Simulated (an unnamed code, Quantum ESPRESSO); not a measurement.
# The work function of Au(110), 7 layers, level by level, part 3 of 6

Aim: the work function of each face of Au(110), 7 layers, and how it moves with functional, pseudopotentials and boundary condition.

Quantum ESPRESSO 7.5; plane-wave DFT, PBE, GBRV ultrasoft pseudopotentials; geometry and cross-check by the unnamed code with PAW datasets.

So far. Step 4 (Potential by pp.x): The vacuum is flat to 0.1 meV/Å, so its level is well defined. Inside the slab the curve depends on the local part of the pseudopotentials; only the vacuum level has a meaning of its own. Step 5 (Planar and running averages): Where the running mean is not flat inside, average.x's window, rounded to the grid, doesn't match the spacings there.

## Step 6: Density by pp.x

The density shows how far the electrons spill into the vacuum.

File rho.in:

```
&inputpp
  prefix = 'scf'
  outdir = './out'
  filplot = 'rho.dat'
  plot_num = 0
/
```

Command:

```console
> OMP_NUM_THREADS=1 mpirun -n 4 pp.x -in rho.in > rho.out
```

Output:

```text
[banner, memory and clock lines left out]
Program POST-PROC v.7.5 starts

          URL

     ./out/scf.save/

     IMPORTANT: XC functional enforced from input :
     Exchange-correlation= PBE
                           (   1   4   3   4   0   0   0)
     Any further DFT definition will be discarded
     Please, verify this is what you really want

     Check: negative core charge=   -0.000006

     negative rho (up, down):  1.084E-04 0.000E+00

     Calling punch_plot, plot_num =   0
     Writing data to file  rho.dat
     Message from routine chdens:
     namelist plot not found or invalid, exiting
```

Numbers from this step:

```
electrons by integration : 77.00 e
```

The valence density, planar mean oscillates, so the rows of the table below give means over windows of 1.37 Å about each position, cut where the curve ends. Its maxima inside the range that stand out by 2 % of the span (Å: e/Å³): 8.0: 0.732, 9.2: 0.750, 11.0: 0.736, 12.3: 0.754, 13.7: 0.736, 15.4: 0.750, 16.7: 0.732. Its minima: 8.6: 0.611, 10.0: 0.424, 11.6: 0.541, 13.0: 0.541, 14.6: 0.424, 16.1: 0.611.

Mean over planes. Valence density, planar mean against z; means over each step:

```csv
z (Å),"valence density, planar mean (e/Å³)"
3.43,1.3e-5
4.79,5.0e-4
6.17,0.0238
7.54,0.486
8.91,0.675
10.28,0.564
11.65,0.640
13.02,0.640
14.39,0.564
15.76,0.675
17.12,0.484
18.50,0.0234
19.86,4.9e-4
21.23,1.3e-5
```

Valence density in the ca plane at fractional y = 0.000, with atoms of Au within 0.2 Å of it. It is the smooth field of the valence electrons, not physical close to the nuclei.

Values in e/Å³, 6 rows by 16 columns, each cell a mean:
```
0.0 1.0 2.7 0.5 1.0 2.6 0.5 1.3 2.5 0.4 1.4 2.5 0.3 0.0 0.0 0.0
0.0 0.2 0.5 0.2 0.3 0.5 0.2 0.3 0.5 0.2 0.3 0.4 0.1 0.0 0.0 0.0
0.0 0.0 0.1 0.2 0.2 0.1 0.2 0.2 0.1 0.2 0.2 0.1 0.0 0.0 0.0 0.0
0.0 0.1 0.1 0.2 0.2 0.2 0.2 0.2 0.1 0.2 0.2 0.1 0.0 0.0 0.0 0.0
0.0 0.3 1.0 0.3 0.4 1.0 0.3 0.5 0.9 0.2 0.5 0.9 0.1 0.0 0.0 0.0
0.0 1.2 3.4 0.7 1.3 3.3 0.6 1.6 3.2 0.5 1.7 3.1 0.4 0.0 0.0 0.0
```
Columns run along c (16.0 Å, from fractional 0.23 to 0.88 of the cell), rows up along a (4.1 Å). Atoms in or near the plane, at fractional coordinates: Au at (0.32, 0.00), Au at (0.44, 0.00), Au at (0.56, 0.00), Au at (0.68, 0.00).

The density integrates to 77.000 electrons, as the 77 of the input ask.

## Step 7: Projections on atomic orbitals

Projections on atomic orbitals tell which layers and orbitals hold the states near the zero of energy.

File pdos.in:

```
&projwfc
  prefix = 'scf'
  outdir = './out'
  filpdos = 'pdos'
  Emin = -4.517
  Emax = 7.483
  DeltaE = 0.1
  ngauss = 0
  degauss = 0.01
/
```

Command:

```console
> OMP_NUM_THREADS=1 mpirun -n 4 projwfc.x -in pdos.in > pdos.out
```

Output:

```text
[banner, memory and clock lines left out]
Program PROJWFC v.7.5 starts

          URL

     ./out/scf.save/

     IMPORTANT: XC functional enforced from input :
     Exchange-correlation= PBE
                           (   1   4   3   4   0   0   0)
     Any further DFT definition will be discarded
     Please, verify this is what you really want

     Check: negative core charge=   -0.000006

     negative rho (up, down):  1.084E-04 0.000E+00

     Gaussian broadening (read from input): ngauss,degauss=   0    0.010000

     Calling projwave ....
     one sub-group per band group will be used

     linear algebra parallelized on   4 procs

  Problem Sizes
  natomwfc =           63
  nx       =           32
  nbnd     =           47
  nkstot   =           25
  npwx     =         2143
  nkb      =          175

     Atomic states used for projection
     (read from pseudopotential files):

     state #   1: atom   1 (Au ), wfc  1 (l=2 m= 1)
     state #   2: atom   1 (Au ), wfc  1 (l=2 m= 2)
     state #   3: atom   1 (Au ), wfc  1 (l=2 m= 3)
     state #   4: atom   1 (Au ), wfc  1 (l=2 m= 4)
     state #   5: atom   1 (Au ), wfc  1 (l=2 m= 5)
     state #   6: atom   1 (Au ), wfc  2 (l=0 m= 1)
     state #   7: atom   1 (Au ), wfc  3 (l=1 m= 1)
     state #   8: atom   1 (Au ), wfc  3 (l=1 m= 2)
     state #   9: atom   1 (Au ), wfc  3 (l=1 m= 3)
     state #  10: atom   2 (Au ), wfc  1 (l=2 m= 1)
     state #  11: atom   2 (Au ), wfc  1 (l=2 m= 2)
     state #  12: atom   2 (Au ), wfc  1 (l=2 m= 3)
     state #  13: atom   2 (Au ), wfc  1 (l=2 m= 4)
     state #  14: atom   2 (Au ), wfc  1 (l=2 m= 5)
     state #  15: atom   2 (Au ), wfc  2 (l=0 m= 1)
     state #  16: atom   2 (Au ), wfc  3 (l=1 m= 1)
     state #  17: atom   2 (Au ), wfc  3 (l=1 m= 2)
     state #  18: atom   2 (Au ), wfc  3 (l=1 m= 3)
     state #  19: atom   3 (Au ), wfc  1 (l=2 m= 1)
     state #  20: atom   3 (Au ), wfc  1 (l=2 m= 2)
     state #  21: atom   3 (Au ), wfc  1 (l=2 m= 3)
     state #  22: atom   3 (Au ), wfc  1 (l=2 m= 4)
     state #  23: atom   3 (Au ), wfc  1 (l=2 m= 5)
     state #  24: atom   3 (Au ), wfc  2 (l=0 m= 1)
     state #  25: atom   3 (Au ), wfc  3 (l=1 m= 1)
     state #  26: atom   3 (Au ), wfc  3 (l=1 m= 2)
     state #  27: atom   3 (Au ), wfc  3 (l=1 m= 3)
     state #  28: atom   4 (Au ), wfc  1 (l=2 m= 1)
     state #  29: atom   4 (Au ), wfc  1 (l=2 m= 2)
     state #  30: atom   4 (Au ), wfc  1 (l=2 m= 3)
     state #  31: atom   4 (Au ), wfc  1 (l=2 m= 4)
     state #  32: atom   4 (Au ), wfc  1 (l=2 m= 5)
     state #  33: atom   4 (Au ), wfc  2 (l=0 m= 1)
     state #  34: atom   4 (Au ), wfc  3 (l=1 m= 1)
     state #  35: atom   4 (Au ), wfc  3 (l=1 m= 2)
     state #  36: atom   4 (Au ), wfc  3 (l=1 m= 3)
     state #  37: atom   5 (Au ), wfc  1 (l=2 m= 1)
     state #  38: atom   5 (Au ), wfc  1 (l=2 m= 2)
     state #  39: atom   5 (Au ), wfc  1 (l=2 m= 3)
     state #  40: atom   5 (Au ), wfc  1 (l=2 m= 4)
     state #  41: atom   5 (Au ), wfc  1 (l=2 m= 5)
     state #  42: atom   5 (Au ), wfc  2 (l=0 m= 1)
     state #  43: atom   5 (Au ), wfc  3 (l=1 m= 1)
     state #  44: atom   5 (Au ), wfc  3 (l=1 m= 2)
     state #  45: atom   5 (Au ), wfc  3 (l=1 m= 3)
     state #  46: atom   6 (Au ), wfc  1 (l=2 m= 1)
     state #  47: atom   6 (Au ), wfc  1 (l=2 m= 2)
     state #  48: atom   6 (Au ), wfc  1 (l=2 m= 3)
     state #  49: atom   6 (Au ), wfc  1 (l=2 m= 4)
     state #  50: atom   6 (Au ), wfc  1 (l=2 m= 5)
     state #  51: atom   6 (Au ), wfc  2 (l=0 m= 1)
     state #  52: atom   6 (Au ), wfc  3 (l=1 m= 1)
     state #  53: atom   6 (Au ), wfc  3 (l=1 m= 2)
     state #  54: atom   6 (Au ), wfc  3 (l=1 m= 3)
     state #  55: atom   7 (Au ), wfc  1 (l=2 m= 1)
     state #  56: atom   7 (Au ), wfc  1 (l=2 m= 2)
     state #  57: atom   7 (Au ), wfc  1 (l=2 m= 3)
     state #  58: atom   7 (Au ), wfc  1 (l=2 m= 4)
     state #  59: atom   7 (Au ), wfc  1 (l=2 m= 5)
     state #  60: atom   7 (Au ), wfc  2 (l=0 m= 1)
     state #  61: atom   7 (Au ), wfc  3 (l=1 m= 1)
     state #  62: atom   7 (Au ), wfc  3 (l=1 m= 2)
     state #  63: atom   7 (Au ), wfc  3 (l=1 m= 3)

[... projections of each state ...]
Lowdin Charges:

     Atom #   1: total charge =  10.9071, s =  0.5454,
     Atom #   1: total charge =  10.9071, p =  0.6561, pz=  0.1350, px=  0.2226, py=  0.2984,
     Atom #   1: total charge =  10.9071, d =  9.7057, dz2=  1.9491, dxz=  1.9558, dyz=  1.9607, dx2-y2=  1.9190, dxy=  1.9210,
     Atom #   2: total charge =  11.0641, s =  0.4543,
     Atom #   2: total charge =  11.0641, p =  0.9727, pz=  0.3123, px=  0.3328, py=  0.3276,
     Atom #   2: total charge =  11.0641, d =  9.6371, dz2=  1.9465, dxz=  1.8957, dyz=  1.9437, dx2-y2=  1.9263, dxy=  1.9249,
     Atom #   3: total charge =  10.9993, s =  0.4132,
     Atom #   3: total charge =  10.9993, p =  0.9422, pz=  0.3142, px=  0.3143, py=  0.3137,
     Atom #   3: total charge =  10.9993, d =  9.6438, dz2=  1.9375, dxz=  1.9073, dyz=  1.9503, dx2-y2=  1.9302, dxy=  1.9185,
     Atom #   4: total charge =  10.9978, s =  0.4104,
     Atom #   4: total charge =  10.9978, p =  0.9558, pz=  0.3134, px=  0.3243, py=  0.3180,
     Atom #   4: total charge =  10.9978, d =  9.6316, dz2=  1.9292, dxz=  1.9033, dyz=  1.9485, dx2-y2=  1.9349, dxy=  1.9157,
     Atom #   5: total charge =  10.9993, s =  0.4132,
     Atom #   5: total charge =  10.9993, p =  0.9422, pz=  0.3142, px=  0.3143, py=  0.3137,
     Atom #   5: total charge =  10.9993, d =  9.6438, dz2=  1.9375, dxz=  1.9073, dyz=  1.9503, dx2-y2=  1.9302, dxy=  1.9185,
     Atom #   6: total charge =  11.0641, s =  0.4543,
     Atom #   6: total charge =  11.0641, p =  0.9727, pz=  0.3123, px=  0.3328, py=  0.3276,
     Atom #   6: total charge =  11.0641, d =  9.6371, dz2=  1.9465, dxz=  1.8957, dyz=  1.9437, dx2-y2=  1.9263, dxy=  1.9249,
     Atom #   7: total charge =  10.9071, s =  0.5454,
     Atom #   7: total charge =  10.9071, p =  0.6561, pz=  0.1350, px=  0.2226, py=  0.2984,
     Atom #   7: total charge =  10.9071, d =  9.7057, dz2=  1.9491, dxz=  1.9558, dyz=  1.9607, dx2-y2=  1.9190, dxy=  1.9210,
     Spilling Parameter:   0.0008
```

This step gave:

* spilling of the projection: 8.00e-4

Projected DOS an atom over height of the atomic layer and energy from the Fermi level. Columns are the atomic layers from the bottom up.

Ten even steps from '0' (0.09 states/eV) to '9' (3.78 states/eV), each cell a mean:
```
1000001
0000000
0000000
0000000
0000000
0000000
1000001
5433345
9656569
6444446
7564657
7443447
6565656
4566654
5756575
2533352
2544452
1355531
0133310
0011100
0000000
0000000
```
Columns: height of the atomic layer (Å) from 7.92 to 16.7 (not evenly spaced); rows upwards: energy from the Fermi level (eV) from -8.00 to 1.40.

The atomic orbitals miss 0.1 % of the occupied states; for empty states the projections can miss much more.

## Step 8: Ground state: open boundaries by the effective screening medium

Open boundaries by another road: assume_isolated = 'esm' with bc1, the slab centred on z = 0.

File esm.in:

```
&control
  prefix = 'esm'
  outdir = './out'
  pseudo_dir = './pseudo'
  calculation = 'scf'
  tprnfor = .true.
/
&system
  ibrav = 0
  nat = 7
  ntyp = 1
  ecutwfc = 40
  ecutrho = 200
  occupations = 'smearing'
  smearing = 'mv'
  degauss = 0.02
  assume_isolated = 'esm'
  esm_bc = 'bc1'
/
&electrons
  conv_thr = 1e-07
  mixing_beta = 0.4
  electron_maxstep = 120
  mixing_mode = 'local-TF'
/
ATOMIC_SPECIES
  Au  196.9666  au_pbe_v1.uspp.F.UPF
CELL_PARAMETERS angstrom
  4.08000000000000 0.00000000000000 0.00000000000000
  0.00000000000000 2.88499566720000 0.00000000000000
  0.00000000000000 0.00000000000000 24.65498700170000
ATOMIC_POSITIONS crystal
  Au  0.000000000000 -0.000000000000 -0.178942836808
  Au  0.500000000000 0.500000000000 -0.124243003050
  Au  0.000000000000 0.000000000000 -0.058507344122
  Au  0.500000000000 0.500000000000 0.000000000978
  Au  0.000000000000 0.000000000000 0.058507346078
  Au  0.500000000000 0.500000000000 0.124243003634
  Au  -0.000000000000 0.000000000000 0.178942836808
K_POINTS automatic
  8 8 1 0 0 0
```

Command:

```console
> OMP_NUM_THREADS=1 mpirun -n 4 pw.x -nk 4 -in esm.in > esm.out
```

Output:

```text
[banner, memory and clock lines left out]
Program PWSCF v.7.5 starts
[citation notice left out]

[...]
Message from routine setup:
[...]
bravais-lattice index     =            0
     lattice parameter (alat)  =       7.7101  a.u.
     unit-cell volume          =    1958.4239 (a.u.)^3
     number of atoms/cell      =            7
     number of atomic types    =            1
     number of electrons       =        77.00
     number of Kohn-Sham states=           47
     kinetic-energy cutoff     =      40.0000  Ry
     charge density cutoff     =     200.0000  Ry
     scf convergence threshold =      1.0E-07
     mixing beta               =       0.4000
     number of iterations used =            8  local-TF  mixing
     Exchange-correlation= SLA  PW   PBE  PBE
                           (   1   4   3   4   0   0   0)

     Effective Screening Medium Method
     Boundary Conditions: Vacuum-Slab-Vacuum
     total charge in unit cell        =   0.0000
     grid points for fit at edges     =        4

[...]
PseudoPot. # 1 for Au read from file:
     ./pseudo/au_pbe_v1.uspp.F.UPF
     Pseudo is Ultrasoft + core correction, Zval = 11.0
     Generated by new atomic code, or converted to UPF format
     Using radial grid of  985 points,  7 beta functions with:
                l(1) =   0
                l(2) =   0
                l(3) =   1
                l(4) =   1
                l(5) =   2
                l(6) =   2
                l(7) =   3
     Q(r) pseudized with  6 coefficients,  rinner =    1.900   1.900   1.900
                                                       1.900   1.900   1.900
                                                       1.900

     atomic species   valence    mass     pseudopotential
     Au               11.00   196.96660     Au( 1.00)

      8 Sym. Ops., with inversion, found

[...]
number of k points=    25  Marzari-Vanderbilt smearing, width (Ry)=  0.0200
[...]
Dense  grid:    93611 G-vectors     FFT dimensions: (  36,  25, 216)

     Smooth grid:    66733 G-vectors     FFT dimensions: (  32,  24, 192)

     Check: negative core charge=   -0.000006

     Initial potential from superposition of free atoms

     starting charge      76.9991, renormalised to      77.0000

     negative rho (up, down):  6.936E-05 0.000E+00
     Starting wfcs are   63 randomized atomic wfcs

     Self-consistent Calculation

     iteration #  1     ecut=    40.00 Ry     beta= 0.40
     Davidson diagonalization with overlap
     ethr =  1.00E-02,  avg # of iterations =  4.8

     Threshold (ethr) on eigenvalues was too large:
     Diagonalizing with lowered threshold

     Davidson diagonalization with overlap
     c_bands:  2 eigenvalues not converged
     c_bands:  1 eigenvalues not converged
     ethr =  3.84E-04,  avg # of iterations =  6.9

     negative rho (up, down):  2.050E-03 0.000E+00

     total energy              =    -804.80192732 Ry
     estimated scf accuracy    <       0.34105513 Ry

     iteration #  2     ecut=    40.00 Ry     beta= 0.40
[...]
negative rho (up, down):  6.828E-03 0.000E+00

[...]
total energy              =    -804.75062729 Ry
     estimated scf accuracy    <       0.14385488 Ry

     iteration #  3     ecut=    40.00 Ry     beta= 0.40
[...]
c_bands:  2 eigenvalues not converged
[...]
negative rho (up, down):  6.688E-03 0.000E+00

[...]
total energy              =    -804.79205602 Ry
     estimated scf accuracy    <       0.00296986 Ry

     iteration #  4     ecut=    40.00 Ry     beta= 0.40
[...]
c_bands:  4 eigenvalues not converged
     c_bands:  3 eigenvalues not converged
     c_bands:  4 eigenvalues not converged
     c_bands:  3 eigenvalues not converged
     c_bands:  2 eigenvalues not converged
     c_bands:  2 eigenvalues not converged
     c_bands:  5 eigenvalues not converged
[...]
negative rho (up, down):  6.140E-03 0.000E+00

[...]
total energy              =    -804.81449599 Ry
     estimated scf accuracy    <       0.00369687 Ry

     iteration #  5     ecut=    40.00 Ry     beta= 0.40
[...]
c_bands:  3 eigenvalues not converged
     c_bands:  3 eigenvalues not converged
     c_bands:  4 eigenvalues not converged
     c_bands:  2 eigenvalues not converged
     c_bands:  2 eigenvalues not converged
     c_bands:  4 eigenvalues not converged
[...]
negative rho (up, down):  4.310E-03 0.000E+00

[...]
total energy              =    -804.81413280 Ry
     estimated scf accuracy    <       0.00191338 Ry

     iteration #  6     ecut=    40.00 Ry     beta= 0.40
[...]
c_bands:  1 eigenvalues not converged
     c_bands:  1 eigenvalues not converged
[...]
negative rho (up, down):  3.057E-03 0.000E+00

[...]
total energy              =    -804.81440746 Ry
     estimated scf accuracy    <       0.00026291 Ry

[...]
iteration # 18     ecut=    40.00 Ry     beta= 0.40
[...]
negative rho (up, down):  9.506E-05 0.000E+00

[...]
total energy              =    -804.81579603 Ry
     estimated scf accuracy    <       0.00000197 Ry

     iteration # 19     ecut=    40.00 Ry     beta= 0.40
[...]
negative rho (up, down):  9.509E-05 0.000E+00

[...]
total energy              =    -804.81579463 Ry
     estimated scf accuracy    <       0.00000101 Ry

     iteration # 20     ecut=    40.00 Ry     beta= 0.40
[...]
negative rho (up, down):  9.855E-05 0.000E+00

[...]
total energy              =    -804.81579653 Ry
     estimated scf accuracy    <       0.00000018 Ry

     iteration # 21     ecut=    40.00 Ry     beta= 0.40
[...]
negative rho (up, down):  1.085E-04 0.000E+00

[...]
End of self-consistent calculation

          k = 0.0000 0.0000 0.0000 (  8449 PWs)   bands (ev):

   -14.0941 -12.9925 -11.8718 -11.5599 -11.1414 -11.1106 -10.7948 -10.7574
   -10.1642  -9.9432  -9.8449  -9.5834  -9.5706  -9.4531  -9.3333  -9.2703
    -9.2577  -8.8873  -8.8443  -8.8400  -8.7187  -8.5356  -8.4557  -8.3732
    -8.1157  -7.9738  -7.8906  -7.8574  -7.8539  -7.6514  -7.6189  -7.2241
    -7.1672  -7.0718  -6.9857  -6.9403  -6.6568  -6.5513  -6.2516  -4.8848
    -2.7695  -2.6564  -1.1821  -0.8344  -0.5693  -0.4463   0.6436

          k = 0.0000 0.1768 0.0000 (  8421 PWs)   bands (ev):

   -13.7365 -12.6556 -11.5877 -11.2764 -10.9883 -10.8008 -10.5711 -10.4557
   -10.2306 -10.0843  -9.9294  -9.7157  -9.6955  -9.6547  -9.5863  -9.2539
    -9.2130  -9.1729  -8.9556  -8.7737  -8.6185  -8.5694  -8.3595  -8.2008
    -8.0806  -7.9945  -7.9689  -7.8665  -7.8495  -7.5912  -7.5671  -7.4461
    -7.1594  -7.1366  -7.0479  -6.9596  -6.7860  -6.5474  -6.0800  -4.5216
    -2.3108  -1.7998  -0.8738  -0.2962  -0.2167  -0.1744   0.6211

[...]
the Fermi energy is    -4.9143 ev

!    total energy              =    -804.81579140 Ry
     estimated scf accuracy    <       0.00000009 Ry
     smearing contrib. (-TS)   =      -0.00076520 Ry
     internal energy E=F+TS    =    -804.81502620 Ry

     The total energy is F=E-TS. E is the sum of the following terms:
     one-electron contribution =   11665.39532429 Ry
     hartree contribution      =   -5793.48907807 Ry
     xc contribution           =    -435.55908446 Ry
     ewald contribution        =   -6241.16218796 Ry

     convergence has been achieved in  21 iterations

     negative rho (up, down):  1.085E-04 0.000E+00

     Forces acting on atoms (cartesian axes, Ry/au):

     atom    1 type  1   force =     0.00000000    0.00000000    0.00008706
     atom    2 type  1   force =     0.00000000    0.00000000    0.00041192
     atom    3 type  1   force =     0.00000000    0.00000000   -0.01365636
     atom    4 type  1   force =     0.00000000    0.00000000    0.00000000
     atom    5 type  1   force =     0.00000000    0.00000000    0.01365636
     atom    6 type  1   force =     0.00000000    0.00000000   -0.00041192
     atom    7 type  1   force =     0.00000000    0.00000000   -0.00008706

     Total force =     0.019322     Total SCF correction =     0.001848

[...]
```

This step gave:

* Fermi energy: -4.914 eV
* vacuum line at the lower end of the cell, over the Fermi level: 4.914 eV
* vacuum line at the upper end of the cell, over the Fermi level: 4.914 eV

The potential energy, planar mean oscillates, so the rows of the table below give means over windows of 1.49 Å about each position, cut where the curve ends. Its maxima inside the range that stand out by 2 % of the span (Å: eV): -3.0: -0.345, -1.5: -0.273, 0.0: -0.531, 1.5: -0.273, 3.0: -0.345. Its minima: -3.8: -3.04, -2.3: -2.20, -0.7: -3.06, 0.7: -3.06, 2.3: -2.20, 3.8: -3.04.

Electrostatic potential energy of an electron; zero at the Fermi level. Table of potential energy, planar mean by z; means over each step:

```
 z (Å)  potential energy, planar mean (eV)
-11.59                                4.91
-10.10                                4.91
 -8.61                                4.91
 -7.12                                4.87
 -5.62                                3.02
 -4.13                               -1.27
 -2.64                               -1.35
 -1.15                               -1.63
  0.34                               -1.83
  1.83                               -1.32
  3.32                               -1.65
  4.80                               0.580
  6.30                                4.51
  7.79                                4.91
  9.28                                4.91
 10.77                                4.91
```

The vacuum levels are read from the outermost 0.7 Å of the cell on either side.

The run needed 21 iterations to bring the estimated error under 1e-07 Ry; the largest force on any atom, held or free, is 0.35 eV/Å.

The upper level is 4.914 eV against 4.913 eV from the periodic run.

(Part 3 of 6 ends here.)

[Logs are printed without paths, hosts, clocks, repeated set-up lines and the standing remarks that a program may print on its own settings, such as how far it seeks lower states.]

[Hosts, paths, dates, database ids (printed as entryN), source tags and the programs' standing remarks are cut or masked in the printed files.]

[Maps of the electrostatic potential energy from the unnamed code leave out the sawtooth potential of an applied field or a dipole correction, so their vacuum need not be flat; planar profiles and work functions include it.]
